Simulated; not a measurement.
# ZnS: polytypes and their gaps

Polytypes differ only in how the bilayers stack. How do gap and energy follow the share h of hexagonal layers?

Calculated with an electronic-structure code, PBEsol, PAW files of the set soft_1, cutoff 600 eV, Fermi–Dirac smearing 0.02 eV, k-mesh 11×11×11, no spin polarisation, no spin-orbit coupling in one row; meshes follow the cell at fixed spacing.

| polytype | h | atoms | space group | in-plane a (Å) | gap (eV) | lowest empty level | energy above the first row (meV a formula unit) |
| --- | --- | --- | --- | --- | --- | --- | --- |
| 3C | 0 | 2 | F-43m | 3.7877 | 2.082 | at Γ | 0.0 |
| 6H | 0.3333 | 12 | P6_3mc | 3.7857 | 2.105 | at Γ | 1.5 |
| 15R | 0.4 | 10 | R3m | 3.7853 | 2.110 | at Γ | 1.8 |
| 4H | 0.5 | 8 | P6_3mc | 3.7847 | 2.118 | at Γ | 2.3 |
| 9R | 0.6667 | 6 | R3m | 3.7839 | 2.128 | at Γ | 3.3 |
| 2H | 1 | 4 | P6_3mc | 3.7822 | 2.151 | at Γ | 5.1 |

**Question.** Estimate the gap at h = 0.25, a row left out above.

The gap is fitted as a line in h, over h = 0, 0.3333, 0.4 and 0.5. Rows of larger h or with the lowest empty level of another kind are set aside; among the rest its place may still shift.

A straight line through the 4 rows: the means are 0.3083 for h and 2.1037 for the gap, Σ(Δx)² = 0.1408 and ΣΔxΔy = 0.01004, so the slope is 0.01004/0.1408 = 0.0713 and the intercept 2.1037 − (0.0713)(0.3083) = 2.0818.

The line gives 2.100 eV. The run itself gives 2.099 eV, so the estimate misses by 0.001 eV, a rounding's worth.

With the withheld row included, the lowest energy is at h = 0, and all rows lie within 5.1 meV a formula unit; the meshes differ from cell to cell, so differences of a meV or two aren't resolved. Semilocal functionals give gaps that are too small, and the error differs from valley to valley, so the order of close valleys can be wrong too.

Measured cost of this study's runs, whether or not they are used above (cell relaxation and bands, PBEsol, ZnS, cutoff 600 eV), on shared hosts:

| atoms | k-mesh | hardware | wall time |
| --- | --- | --- | --- |
| 2 | 11×11×11 | 4 threads of Arm Neoverse N1 | 17 s |
| 16 | 10×10×2 | 4 threads of Arm Neoverse V1 | 5 min |
| 12 | 10×10×2 | 4 threads of Arm Neoverse V1 | 2.5 min |
| 10 | 10×10×10 | 4 threads of Arm Neoverse V1 | 8.1 min |
| 8 | 10×10×3 | 4 threads of Arm Neoverse V1 | 64 s |
| 6 | 10×10×10 | 4 threads of Arm Neoverse N1 | 4.6 min |
| 4 | 10×10×6 | 4 threads of Arm Neoverse N1 | 49 s |
